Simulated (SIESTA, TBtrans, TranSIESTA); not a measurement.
# Transport through 4 layers of Rh in Fe(100), on the host's in-plane sites, part 2 of 4

How much does the conductance of 4 layers of Rh in Fe(100), on the host's in-plane sites change when one lead's moments are turned? The current runs along the third cell vector; the first and last atoms are layers of the leads.

SIESTA 5.4.2, TranSIESTA 5.4.2 and TBtrans 5.4.2; PBE, numerical atomic orbitals (SZP), PseudoDojo norm-conserving files converted to PSML; Green functions with half-infinite leads (the session's first sound run).

So far. Step 2 (One principal layer of the lead): SIESTA lists orbital radii in bohr. The longest on the lead's atoms, 6.58 bohr, is 3.48 Å, so two such orbitals overlap up to 6.96 Å; the nearest atoms of layers two apart are 10.11 Å apart. The projectors of the pseudopotentials let the Hamiltonian reach a little farther than the overlap.

## 3. Self-consistent junction, 0 V, case parallel

This step: PBE, numerical atomic orbitals (SZP), PseudoDojo norm-conserving files converted to PSML; open system by non-equilibrium Green functions (TranSIESTA 5.4.2).

The scattering region is made self-consistent with the leads attached; the density comes from a contour in the complex plane, and the charge is free to flow in or out.

DEV.fdf reads:

```
SystemLabel DEV
NumberOfAtoms 20
NumberOfSpecies 2
%block ChemicalSpeciesLabel
  1 26 Fe
  2 45 Rh
%endblock ChemicalSpeciesLabel
LatticeConstant 1.0 Ang
%block LatticeVectors
  2.830000 0.000000 0.000000
  0.000000 2.830000 0.000000
  0.000000 0.000000 29.654932
%endblock LatticeVectors
AtomicCoordinatesFormat Ang
%block AtomicCoordinatesAndAtomicSpecies
  0.000000 0.000000 0.707500 1
  1.415000 1.415000 2.122500 1
  0.000000 0.000000 3.537500 1
  1.415000 1.415000 4.952500 1
  0.000000 0.000000 6.367500 1
  1.415000 1.415000 7.782500 1
  0.000000 0.000000 9.197500 1
  1.415000 1.415000 10.612500 1
  0.000000 0.000000 12.196866 2
  1.415000 1.415000 13.950599 2
  0.000000 0.000000 15.704332 2
  1.415000 1.415000 17.458065 2
  0.000000 0.000000 19.042432 1
  1.415000 1.415000 20.457432 1
  0.000000 0.000000 21.872432 1
  1.415000 1.415000 23.287432 1
  0.000000 0.000000 24.702432 1
  1.415000 1.415000 26.117432 1
  0.000000 0.000000 27.532432 1
  1.415000 1.415000 28.947432 1
%endblock AtomicCoordinatesAndAtomicSpecies
%block DM.InitSpin
  1 2.50
  2 2.50
  3 2.50
  4 2.50
  5 2.50
  6 2.50
  7 2.50
  8 2.50
  13 2.50
  14 2.50
  15 2.50
  16 2.50
  17 2.50
  18 2.50
  19 2.50
  20 2.50
%endblock DM.InitSpin
XC.Functional GGA
XC.Authors PBE
PAO.BasisSize SZP
PAO.EnergyShift 0.01 Ry
PAO.SplitNorm 0.15
Mesh.Cutoff 300 Ry
ElectronicTemperature 300 K
Spin polarized
MaxSCFIterations 200
SCF.MustConverge true
SCF.DM.Tolerance 0.002
SCF.H.Tolerance 0.03 eV
TS.SCF.DM.Tolerance 0.0001
TS.SCF.H.Tolerance 2.205e-04 Ry
SCF.Mixer.Method Pulay
SCF.Mixer.Weight 0.05
SCF.Mixer.History 10
WriteMullikenPop 1
%block kgrid.MonkhorstPack
  10 0 0 0.0
  0 10 0 0.0
  0 0 2 0.0
%endblock kgrid.MonkhorstPack
%block TS.Elecs
  Left
  Right
%endblock TS.Elecs
%block TS.Elec.Left
  HS ELEC.TSHS
  DM-init bulk
  chemical-potential Left
  semi-inf-direction -A3
  electrode-position 1
  bulk true
  Eta 0.0001 eV
  Out-of-core true
  tbt.Out-of-core false
%endblock TS.Elec.Left
%block TS.Elec.Right
  HS ELEC.TSHS
  DM-init bulk
  chemical-potential Right
  semi-inf-direction +A3
  electrode-position end -1
  bulk true
  Eta 0.0001 eV
  Out-of-core true
  tbt.Out-of-core false
%endblock TS.Elec.Right
%block TS.ChemPots
  Left
  Right
%endblock TS.ChemPots
%block TS.ChemPot.Left
  mu V/2
  contour.eq
    begin
      C-Left
      T-Left
    end
%endblock TS.ChemPot.Left
%block TS.Contour.C-Left
  part circle
  from -110.0 eV + V/2 to -10 kT + V/2
  points 40
  method g-legendre
%endblock TS.Contour.C-Left
%block TS.Contour.T-Left
  part tail
  from prev to inf
  points 10
  method g-fermi
%endblock TS.Contour.T-Left
%block TS.ChemPot.Right
  mu -V/2
  contour.eq
    begin
      C-Right
      T-Right
    end
%endblock TS.ChemPot.Right
%block TS.Contour.C-Right
  part circle
  from -110.0 eV - V/2 to -10 kT - V/2
  points 40
  method g-legendre
%endblock TS.Contour.C-Right
%block TS.Contour.T-Right
  part tail
  from prev to inf
  points 10
  method g-fermi
%endblock TS.Contour.T-Right
TS.Elecs.Neglect.Principal true
TS.Contours.Eq.Pole 2.5 eV
%block TS.Contours.nEq
  neq
%endblock TS.Contours.nEq
%block TS.Contour.nEq.neq
  part line
  from -|V|/2 - 5 kT to |V|/2 + 5 kT
  delta 0.02 eV
  method mid-rule
%endblock TS.Contour.nEq.neq
Diag.ParallelOverK true
SaveElectrostaticPotential true
DM.UseSaveDM true
SolutionMethod transiesta
TS.Voltage 0 eV
TS.SCF.dQ.Converge false
TS.Contours.nEq.Eta 0.005 eV
```

Launch:

```console
$ OMP_NUM_THREADS=1 mpirun -n 4 siesta DEV.fdf > parallel.scf0.out
```

The log of the run:

```text
[set-up: chosen lines alone; mixer, timer, moment and ruler lines and repeats of a warning are left out throughout]
                           *  WELCOME TO SIESTA  *
reinit: Reading from file DEV.fdf
reinit: System Label: DEV
Semicore shell(s) with  8 electrons included in the valence for Fe
Semicore shell(s) with  8 electrons included in the valence for Rh
# WARNING: This information might be incomplete!
siesta: System type = bulk
initatomlists: Number of atoms, orbitals, and projectors:     20   260   360
redata: Spin configuration                          = collinear
redata: Mesh Cutoff                                 =   300.0000 Ry
redata: Max. number of SCF Iter                     =      200
Total number of electrons:   324.000000
siesta: k-grid: Number of k-points = 116
Electrode: Left has very few k-points in the semi-infinite direction, at least 20 is recommended.
ts: Voltage                                         =    0.0000 Volts
ts: Electronic temperature                          =  300.000000 K
ts: Solution method                                 =    BTD
ts:           >> Electrodes <<
ts: >> Left
ts:   Semi-infinite direction for electrode         = negative wrt. E3
ts:   Chemical shift                                =    0.000000 eV
ts:   Electronic temperature                        =  300.000000 K
ts:   Bulk H, S in electrode region                 =    T
ts: >> Right
ts:   Semi-infinite direction for electrode         = positive wrt. E3
ts:   Chemical shift                                =    0.000000 eV
ts:   Electronic temperature                        =  300.000000 K
ts:   Bulk H, S in electrode region                 =    T
ts:            >> Residual contour <<
ts:    Number of poles                              =   16
ts:          >> Equilibrium contour <<
 Left principal cell is perfect!
 Right principal cell is perfect!
Attempting to read DM, EDM from TSDE file... Failed...
Attempting to read DM from file... Failed...
transiesta: Initialization run using siesta
InitMesh: MESH = 30 x 30 x 320 = 288000
InitMesh: Mesh cutoff (required, used) =   300.000   310.579 Ry
[...]
iscf     Eharris(eV)        E_KS(eV)     FreeEng(eV)     dDmax    Ef(eV) dHmax(eV)
   scf:    1   -65040.067456   -66575.669769   -66575.703675  0.910258 -1.701210429.291585
   scf:    2   132106.031772    -4615.345173    -4615.389387  1.600940 -7.118772**********
   scf:    3   -73275.207707   -63895.132757   -63895.186391  1.549944 -1.462783618.134936
   scf:    4   -67862.929268   -67147.900289   -67147.944147  0.573826 -2.500795127.741706
   scf:    5   -67309.788956   -67263.492803   -67263.541979  0.155251 -2.487140 78.536515
   scf:    6   -67293.263837   -67279.963314   -67280.012330  0.025437 -2.492843 50.550441
   scf:    7   -67275.937426   -67295.024271   -67295.071937  0.055052 -3.078484 45.060189
   scf:    8   -67293.584303   -67295.256627   -67295.304339  0.011055 -3.130800 46.959325
   scf:    9   -67304.039119   -67306.485699   -67306.533813  0.063519 -4.389648 12.454370
   scf:   10   -67306.921412   -67306.745885   -67306.793917  0.005701 -4.395573 11.416266
   scf:   11   -67306.447267   -67306.861141   -67306.909630  0.014355 -4.394918 12.934384
   scf:   12   -67306.160711   -67306.547024   -67306.595893  0.003225 -4.394865 15.803712
[... 49 further cycles ...]
ts-scf:   28   -83923.550019   -83923.547122   -83923.547122  0.000056 -4.344910  0.048035
ts-q:         D        E1        C1        E2        C2         dQ    Qup-Qdn
ts-q:   131.617    95.568     0.406    95.568     0.406 -0.363E-02  0.374E+02
ts-scf:   29   -83923.511995   -83923.529812   -83923.529812  0.000468 -4.344910  0.067205
ts-q:   131.615    95.568     0.409    95.568     0.409  0.745E-03  0.374E+02
ts-scf:   30   -83923.675841   -83923.601837   -83923.601837  0.000436 -4.344910  0.030824
ts-q:   131.616    95.568     0.408    95.568     0.408 -0.624E-03  0.374E+02
ts-scf:   31   -83923.550033   -83923.576270   -83923.576270  0.000246 -4.344910  0.004252
ts-q:   131.618    95.568     0.406    95.568     0.406 -0.132E-02  0.374E+02
ts-scf:   32   -83923.552515   -83923.564561   -83923.564561  0.000414 -4.344910  0.018462
ts-q:   131.618    95.568     0.406    95.568     0.406 -0.164E-02  0.374E+02
ts-scf:   33   -83923.555732   -83923.560224   -83923.560224  0.000034 -4.344910  0.024867
ts-q:   131.619    95.568     0.407    95.568     0.407  0.847E-03  0.374E+02
ts-scf:   34   -83923.641712   -83923.600399   -83923.600399  0.000193 -4.344910  0.033330
ts-q:   131.620    95.568     0.406    95.568     0.406 -0.880E-03  0.374E+02
ts-scf:   35   -83923.540404   -83923.570825   -83923.570825  0.000383 -4.344910  0.009277
ts-q:   131.623    95.568     0.404    95.568     0.404 -0.793E-03  0.374E+02
ts-scf:   36   -83923.597330   -83923.584044   -83923.584044  0.000648 -4.344910  0.003818
ts-q:   131.623    95.568     0.405    95.568     0.405 -0.641E-03  0.374E+02
ts-scf:   37   -83923.590364   -83923.587166   -83923.587166  0.000175 -4.344910  0.001568
ts-q:   131.624    95.568     0.404    95.568     0.404 -0.896E-03  0.374E+02
ts-scf:   38   -83923.571358   -83923.579323   -83923.579323  0.000203 -4.344910  0.005754
ts-q:   131.623    95.568     0.404    95.568     0.404 -0.684E-03  0.374E+02
ts-scf:   39   -83923.585201   -83923.582211   -83923.582211  0.000096 -4.344910  0.001804
SCF Convergence by DM+H criterion
max |DM_out - DM_in|         :     0.0000958305
max |H_out - H_in|      (eV) :     0.0018041316
     Q(TS) - Q(dev)          :    -0.0006841981
SCF cycle converged after 39 iterations
[...]
siesta: E_KS(eV) =           -67308.9726
[...]
Max    0.990091    constrained
[...]
Max    0.990091    constrained
[...]
transiesta: Charge distribution, target =    324.00000
Total charge                  [Q]  :    180.69566    143.30366    323.99932
Device                        [D]  :     71.44179     60.18155
Left                          [E1] :    54.21633     41.35127
Left                 / device [C1] :     0.30294      0.10124
Right                         [E2] :    54.21633     41.35127
Right                / device [C2] :     0.30294      0.10125
Other                         [O]  :      0.21532      0.21708
Excess charge                [dQ]  : -6.84198E-04
[...]
siesta: Final energy (eV):
siesta:  Band Struct. =  -11404.615587
siesta:       Kinetic =   29488.577754
siesta:       Hartree =   17473.422905
siesta:         Edftu =       0.000000
siesta:       Eso     =       0.000000
siesta:    Ext. field =       0.000000
siesta:         Exch. =   -9281.747210
siesta:         Corr. =    -543.347873
siesta:     Bulk bias =       0.000000
siesta:   Exch.-corr. =   -9825.095083
siesta:  Ion-electron =  -66329.472854
siesta:       Ion-ion =  -38116.405317
siesta:       Ekinion =       0.000000
siesta: D3 dispersion =       0.000000
siesta:         Total =  -67308.972595
ts:         E-dN  =       0.000000
ts:     Band Stru =   -4458.777589
ts:       Kinetic =   10554.675332
ts:      Ion-elec =  -64010.180048
ts:         Total =  -83923.582211
siesta:         Fermi =      -4.344910
siesta: Atomic forces (eV/Ang):
siesta:      1    0.000000    0.000000   -0.013556
siesta:      2    0.000000    0.000000   -0.013038
siesta:      3   -0.000000   -0.000000    0.022091
siesta:      4   -0.000000    0.000000    0.023250
siesta:      5    0.000000    0.000000   -0.122513
siesta:      6   -0.000000    0.000000    0.115288
siesta:      7    0.000000    0.000000   -0.236885
siesta:      8    0.000000    0.000000   -0.059956
siesta:      9   -0.000000   -0.000000   -0.990091
siesta:     10    0.000000   -0.000000    0.419612
siesta:     11    0.000000   -0.000000   -0.419531
siesta:     12   -0.000000   -0.000000    0.990027
siesta:     13    0.000000    0.000000    0.060054
siesta:     14    0.000000    0.000000    0.237004
siesta:     15   -0.000000   -0.000000   -0.115344
siesta:     16    0.000000    0.000000    0.122452
siesta:     17   -0.000000    0.000000   -0.023282
siesta:     18   -0.000000   -0.000000   -0.022121
siesta:     19    0.000000    0.000000    0.013006
siesta:     20   -0.000000   -0.000000    0.013525
siesta: ----------------------------------------
siesta:    Tot   -0.000000   -0.000000   -0.000011
[...]
WARNING: BASIS_ENTHALPY and BASIS_HARRIS_ENTHALPY files are deprecated. They will be removed in future releases.
[...]
Mulliken Atomic Populations:
Atom #   charge [q] valence [e]      Sz [e]  Species
     1     0.000000   16.000000    2.143884  Fe
     2     0.000000   16.000000    2.143884  Fe
     3    -0.000017   16.000017    2.143852  Fe
     4    -0.000323   16.000323    2.143158  Fe
     5    -0.001042   16.001042    2.167612  Fe
     6     0.015488   15.984512    2.222640  Fe
     7    -0.057905   16.057905    2.543540  Fe
     8     0.285039   15.714961    2.899322  Fe
     9    -0.270143   17.270143    0.387880  Rh
    10     0.029247   16.970753   -0.099775  Rh
    11     0.029257   16.970743   -0.099776  Rh
    12    -0.270146   17.270146    0.387879  Rh
    13     0.285041   15.714959    2.899325  Fe
    14    -0.057916   16.057916    2.543540  Fe
    15     0.015485   15.984515    2.222639  Fe
    16    -0.001043   16.001043    2.167613  Fe
    17    -0.000323   16.000323    2.143158  Fe
    18    -0.000017   16.000017    2.143852  Fe
    19    -0.000000   16.000000    2.143884  Fe
    20    -0.000000   16.000000    2.143884  Fe
-------------------------------------------
 Total     0.000684               37.391996
[...]
Job completed
Job completed
```

Wall time 9.6 min (4 MPI ranks of Arm Neoverse V1, shared host); peak memory 0.96 GiB.

This step gave:

* orbitals: 260
* excess charge of the open region: -6.84e-4 e

Mulliken moment by atom:

```
atom  Mulliken moment (μB)
 Fe1                  2.14
 Fe2                  2.14
 Fe3                  2.14
 Fe4                  2.14
 Fe5                  2.17
 Fe6                  2.22
 Fe7                  2.54
 Fe8                  2.90
 Rh9                  0.39
Rh10                 -0.10
Rh11                 -0.10
Rh12                  0.39
Fe13                  2.90
Fe14                  2.54
Fe15                  2.22
Fe16                  2.17
Fe17                  2.14
Fe18                  2.14
Fe19                  2.14
Fe20                  2.14
```

The open region is not held to a fixed charge; it ends 6.8e-4 electron under neutrality, which is small.

(Part 2 of 4 ends here.)

[Logs are printed without paths, hosts, clocks, repeated set-up lines and the standing remarks that a program may print on its own settings, such as how far it seeks lower states.]

[Hosts, paths, dates, database ids (printed as entryN), source tags and the programs' standing remarks are cut or masked in the printed files.]

[The hand estimate by Mott's formula is printed only where it lies within 25 % of the full integral.]
